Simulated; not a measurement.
# Gate voltage at the highest density: Sc2CCl2 MXene monolayer

A layer charged from two gates alike needs a voltage that grows with the carrier density; the slope is e over the total capacitance.

How it was computed: unnamed code, plane waves with PAW datasets (the program's set soft_2), LDA; isolated slab, charged sheets 6 Å from the outer atoms behind model barriers, atoms held, Fermi-Dirac smearing of 0.02585 eV. The voltage is that of the gates (their mean) against the layer's Fermi level, from the uncharged case, which has a gap of 0.70 eV.

| run | added electrons (10¹³ per cm²) | gate voltage (V) |
| --- | --- | --- |
| run 1 | 0.50 | 0.56 |
| run 2 | 2.00 | 1.33 |
| run 3 | 6.00 | ? |

**Question.** What value belongs in the row marked “?”, and how far can the other rows tell?

Two rows fix a line: slope = (1.33 − 0.56) / (2.00 − 0.50) = 0.5133, intercept 0.3034. The capacitance is 1.602/0.5133 = 3.12 µF/cm², against 2.95 µF/cm² for plates 6 Å apart in vacuum on both sides; it is the larger, as where the added charge has its centre outside the outer atoms (not examined here). The intercept is mostly the shift of the Fermi level from inside the gap to the band edge. At 6.00 it gives 0.5133 × 6.00 + 0.3034 = 3.38 V, beyond the rows fitted. Rounding of the rows alone allows about ±0.032 V there; two rows can't show whether the line holds.

The run itself gives 3.31 V: a miss of −0.07 V, or 2.1 % of the value. The capacitance rises a little towards the highest density.

**Limits.** The gates are model sheets, not atoms, and low densities sample few k-points.

Wall times in the study that this comes from, which may hold more runs than are used here (LDA, Sc2CCl2, 5 atoms, cutoff 420 eV), all on 4 threads of Arm Neoverse V1, shared host:

| run | charge | k-mesh | wall time |
| --- | --- | --- | --- |
| cell relaxation | 0 | 12×12×1 | 30 s |
| SCF, bands and DOS | 0 | 54×54×1 | 2.3 min |
| SCF and bands | -0.0049 | 54×54×1 | 2.9 min |
| SCF and bands | +0.0049 | 54×54×1 | 2.8 min |
| SCF and bands | -0.019598 | 54×54×1 | 2.5 min |
| SCF and bands | +0.019598 | 54×54×1 | 2.4 min |
| SCF, bands and DOS | -0.058794 | 54×54×1 | 2.5 min |
| SCF, bands and DOS | +0.058794 | 54×54×1 | 2.6 min |
| relaxation of atoms | +0.058794 | 18×18×1 | 42 s |
| relaxation of atoms | -0.058794 | 18×18×1 | 36 s |
